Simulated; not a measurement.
# Simulated STM of Cr monolayer on Mo(110), started antiferromagnetic, part 3 of 3

Wanted: filled- and empty-state images of Cr monolayer on Mo(110), started antiferromagnetic.

Plane-wave DFT, PBE, built-in PAW (the session's first sound run).

So far, work function, upper face (eV): step 2 (relaxation, PBE) 4.34; step 3 (images and spectra, PBE) 4.32; step 4 (another functional: hamiltonian.xc = "lda") 4.62; step 5 (another functional: hamiltonian.xc = "rpbe") 4.17.

## Step 7: Varying the input

Another changed input: it repeats the earlier run that gave the images with scf.initial_density.chi_scale to 0.3 and scf.eigensolver.kind to davidson; its output block differs too.

input.yaml reads:

```yaml
crystal:
  lattice:
    - [4.4547727215, 0.0, 0.0]
    - [0.0, 3.15, 0.0]
    - [0.0, 0.0, 25.7793735128]
  atoms:
    - { symbol: Mo, position: [0.0, 0.0, 0.3297209684] }
    - { symbol: Mo, position: [0.5, 0.5, 0.3297209684] }
    - { symbol: Mo, position: [0.0, 0.5, 0.4161228494] }
    - { symbol: Mo, position: [0.5, 0.0, 0.4161228494] }
    - { symbol: Mo, position: [0.0, 0.0, 0.5032176356] }
    - { symbol: Mo, position: [0.5, 0.5, 0.503217626] }
    - { symbol: Mo, position: [0.0, 0.5, 0.5898519165] }
    - { symbol: Mo, position: [0.5, 0.0, 0.5898518994] }
    - { symbol: Cr, position: [0.0, 0.0, 0.6698934473], spin: 3.0 }
    - { symbol: Cr, position: [0.5, 0.5, 0.6698934357], spin: -3.0 }
magnetization:
  spin_polarized: true
kpoints:
  mp_grid: { grid: [14, 20, 1] }
hamiltonian:
  xc: pbe
scf:
  occupations: { method: fermi_dirac, width: 0.05 }
  convergence: { dr2_threshold: 1.0e-09 }
  n_extra_bands: 22
  initial_density: { chi_scale: 0.3 }
  eigensolver: { kind: davidson }
efield:
  axis: 3
  dipole_correction: true
  ramp_position: 0.97
  ramp_width: 0.06
output:
  band_densities: [{ e_range: [-0.7, 0] }, { e_range: [0, 0.7] }]
  write_potential: true
  write_density: true
  volumetric_format: npy
```

Started as:

```bash
> dft run input.yaml --threads 4 --pin off --max-ram 12288MiB --backend cpu --events-out ev --progress --plain --runs-dir out
```

Wall time 18 min (4 threads of AMD EPYC 9R14 (Zen 4), shared host); peak memory 4.5 GiB.

This step gave:

```
energy at zero smearing        : -46398.2310 eV
work function, upper face      : 4.317 eV
work function, lower face      : 4.620 eV
dipole along the normal        : 0.02346 e·Å
decay constant at -0.7 V       : 1.132 Å⁻¹
decay constant at +0.7 V       : 1.049 Å⁻¹
step between the vacuum levels : -0.3026 eV
```

Tip height over the top atom over a1 and a2. Constant current at the density 6.297e-04 e/Å^3, sample bias -0.7 V.

Values in Å, 12 rows by 16 columns, each cell a mean:
```
2.999 3.001 3.004 3.007 3.006 3.001 2.995 2.990 2.989 2.992 2.998 3.004 3.007 3.006 3.003 3.000
2.997 2.999 3.003 3.006 3.005 3.002 2.996 2.992 2.991 2.994 2.999 3.004 3.006 3.005 3.001 2.998
2.994 2.997 3.001 3.005 3.006 3.003 2.998 2.994 2.993 2.996 3.000 3.004 3.006 3.004 2.999 2.995
2.992 2.995 3.000 3.004 3.006 3.004 3.000 2.997 2.996 2.998 3.002 3.005 3.005 3.002 2.997 2.993
2.990 2.993 2.999 3.004 3.006 3.005 3.002 2.999 2.998 3.000 3.004 3.006 3.005 3.002 2.996 2.991
2.989 2.992 2.998 3.003 3.007 3.006 3.003 3.000 2.999 3.002 3.005 3.007 3.006 3.001 2.995 2.990
2.989 2.992 2.998 3.004 3.007 3.006 3.003 3.000 2.999 3.001 3.004 3.007 3.006 3.001 2.995 2.990
2.991 2.994 2.999 3.004 3.006 3.005 3.001 2.998 2.997 2.999 3.003 3.006 3.005 3.002 2.996 2.992
2.993 2.996 3.000 3.004 3.006 3.004 2.999 2.995 2.994 2.997 3.001 3.005 3.006 3.003 2.998 2.994
2.996 2.998 3.002 3.005 3.005 3.002 2.997 2.993 2.992 2.995 3.000 3.004 3.006 3.004 3.000 2.997
2.998 3.000 3.004 3.006 3.005 3.002 2.996 2.991 2.990 2.993 2.999 3.004 3.006 3.005 3.002 2.999
2.999 3.002 3.005 3.007 3.006 3.001 2.995 2.990 2.989 2.992 2.998 3.003 3.007 3.006 3.003 3.000
```
Columns: a1 from 0 to 0.967; rows upwards: a2 from 0 to 0.958.

Tip height over the top atom over a1 and a2. Constant current at the density 6.297e-04 e/Å^3, sample bias -0.7 V, tip polarisation 0.4 along the up spin.

Values in Å, 12 rows by 16 columns, each cell a mean:
```
3.06 3.06 3.05 3.04 3.02 3.00 2.98 2.96 2.96 2.97 2.99 3.01 3.03 3.05 3.06 3.06
3.05 3.05 3.04 3.03 3.01 2.99 2.97 2.95 2.95 2.96 2.98 3.00 3.02 3.04 3.05 3.05
3.04 3.04 3.03 3.02 3.00 2.98 2.96 2.95 2.94 2.95 2.97 2.99 3.01 3.03 3.04 3.04
3.03 3.03 3.02 3.01 2.99 2.97 2.95 2.94 2.93 2.94 2.96 2.98 3.00 3.02 3.03 3.03
3.02 3.02 3.01 3.00 2.98 2.96 2.94 2.93 2.93 2.93 2.95 2.97 2.99 3.01 3.02 3.02
3.02 3.02 3.01 3.00 2.98 2.96 2.94 2.92 2.92 2.93 2.95 2.97 2.99 3.00 3.01 3.02
3.02 3.02 3.01 3.00 2.98 2.96 2.94 2.93 2.92 2.93 2.95 2.97 2.99 3.00 3.01 3.02
3.03 3.02 3.02 3.01 2.99 2.97 2.95 2.93 2.93 2.94 2.96 2.98 3.00 3.01 3.02 3.03
3.04 3.04 3.03 3.02 3.00 2.98 2.96 2.94 2.94 2.95 2.97 2.99 3.01 3.02 3.03 3.04
3.05 3.05 3.04 3.03 3.01 2.99 2.97 2.95 2.95 2.96 2.98 3.00 3.02 3.03 3.04 3.05
3.06 3.06 3.05 3.04 3.02 3.00 2.97 2.96 2.95 2.96 2.98 3.01 3.03 3.04 3.05 3.06
3.06 3.06 3.05 3.04 3.02 3.00 2.98 2.96 2.96 2.97 2.99 3.01 3.03 3.05 3.06 3.06
```
Columns: a1 from 0 to 0.967; rows upwards: a2 from 0 to 0.958.

Tip height over the top atom over a1 and a2. Constant current at the density 1.008e-03 e/Å^3, sample bias +0.7 V.

Ten even steps from '0' (2.971 Å) to '9' (3.022 Å):
```
999988765432100000123456788999
999888765432110001123456788899
888887765443221112234456778888
777777665544332223344556677777
666666666554443334445566666666
555555666655555555555666655555
334445566666666666666666554443
223344556677777777777665544332
112234456778888888887765443221
001123456788899999888765432110
000123456788999999988765432100
000123456788999999988765432100
000123456788999999988765432100
001123456788899999888765432110
112234456778888888887765443221
223344556677777777777665544332
334445566666666666666666554443
555555666655555555555666655555
666666666554443334445566666666
777777665544332223344556677777
888887765443221112234456778888
999888765432110001123456788899
999988765432100000123456788999
999988765432100000123456788999
```
Columns: a1 from 0 to 0.967; rows upwards: a2 from 0 to 0.958.

Tip height over the top atom over a1 and a2. Constant current at the density 1.008e-03 e/Å^3, sample bias +0.7 V, tip polarisation 0.4 along the up spin.

Ten even steps from '0' (2.91 Å) to '9' (3.10 Å):
```
999988765432100000123456788999
999987765432100000123456778999
999887665432100000123456678899
998877654322100000122345677889
888877654322100000122345677888
887776554321100000112345567778
777766544321100000112344566777
776665543321100000112334556667
666655443321100000112334455666
666555443221100000112234455566
666555443221100000112234455566
665555443221100000112234455556
666555443221100000112234455566
666555443221100000112234455566
666655443321100000112334455666
776665543321100000112334556667
777766544321100000112344566777
887776554321100000112345567778
888877654322100000122345677888
998877654322100000122345677889
999887665432100000123456678899
999987765432100000123456778999
999988765432100000123456788999
999988765432100000123456788999
```
Columns: a1 from 0 to 0.967; rows upwards: a2 from 0 to 0.958.

```csv
quantity,this run,earlier run,difference
"work function, upper face (eV)",4.317,4.317,1.1e-4
"work function, lower face (eV)",4.620,4.620,-7.0e-5
dipole along the normal (e·Å),0.02346,0.02348,-1.4e-5
decay constant at -0.7 V (Å⁻¹),1.132,1.132,8.2e-7
"corrugation at -0.7 V, setpoint from 3 Å (Å)",0.01826,0.01826,2.3e-7
"corrugation at -0.7 V, setpoint from 3 Å, polarised tip (Å)",0.1439,0.1439,1.1e-6
decay constant at +0.7 V (Å⁻¹),1.049,1.049,8.1e-7
"corrugation at +0.7 V, setpoint from 3 Å (Å)",0.05023,0.05023,7.3e-7
```

Nothing in the table moves by 0.01 in its unit (for the dipole 0.5 % and 5e-5 e·Å). The run took 42 SCF cycles against 17.

## Step 8: Outcome

| Property | Result |
| --- | --- |
| work function | 4.32 eV |
| filled states, sample bias -0.2 V, setpoint the mean density at 3 Å | corrugation 0.038 Å, highest over Cr |
| filled states, sample bias -0.2 V, setpoint the mean density at 5 Å | corrugation 0.0014 Å, too flat to name a site |
| filled states, sample bias -0.7 V, setpoint the mean density at 3 Å | corrugation 0.018 Å, highest 0.9 Å off the nearest upper atom (Cr) |
| filled states, sample bias -0.7 V, setpoint the mean density at 5 Å | corrugation 0.0029 Å, too flat to name a site |
| filled states, sample bias -1.5 V, setpoint the mean density at 3 Å | corrugation 0.024 Å, highest 0.7 Å off the nearest upper atom (Mo) |
| filled states, sample bias -1.5 V, setpoint the mean density at 5 Å | corrugation 0.0063 Å, too flat to name a site |
| empty states, sample bias +0.2 V, setpoint the mean density at 3 Å | corrugation 0.050 Å, highest over Cr |
| empty states, sample bias +0.2 V, setpoint the mean density at 5 Å | corrugation 0.0026 Å, too flat to name a site |
| empty states, sample bias +0.7 V, setpoint the mean density at 3 Å | corrugation 0.050 Å, highest over Cr |
| empty states, sample bias +0.7 V, setpoint the mean density at 5 Å | corrugation 0.0028 Å, too flat to name a site |
| empty states, sample bias +1.5 V, setpoint the mean density at 3 Å | corrugation 0.027 Å, highest over Cr |
| empty states, sample bias +1.5 V, setpoint the mean density at 5 Å | corrugation 0.0012 Å, too flat to name a site |

What this shows: The bright spots lie over Cr or, by bias and height, over a point to the side of Cr or, by bias and height, over a point to the side of Mo in the filled states and over Cr in the empty states, with corrugations from 0.0012 to 0.050 Å. Between 3 and 5 Å the density falls as exp(−2κz) with κ from 0.99 to 1.16 Å⁻¹, so the current drops by a factor of 7.2 to 10 per ångström. A spin-polarised tip changes the corrugation; over all biases run the largest change is from 0.038 to 0.20 Å. Atoms of opposite moment, alike to a plain tip, then look different. The Tersoff-Hamann model takes an s-wave tip and leaves out forces between tip and sample. The in-plane cell was held at the value typed in, not relaxed. The magnetic order is the one reached from the typed start; other orders were not compared. Spin-orbit coupling is left out, which matters for the bands of elements this heavy.

[Logs are printed without paths, hosts, clocks, repeated set-up lines and the standing remarks that a program may print on its own settings, such as how far it seeks lower states.]

[Hosts, paths, dates, database ids (printed as entryN), source tags and the programs' standing remarks are cut or masked in the printed files.]
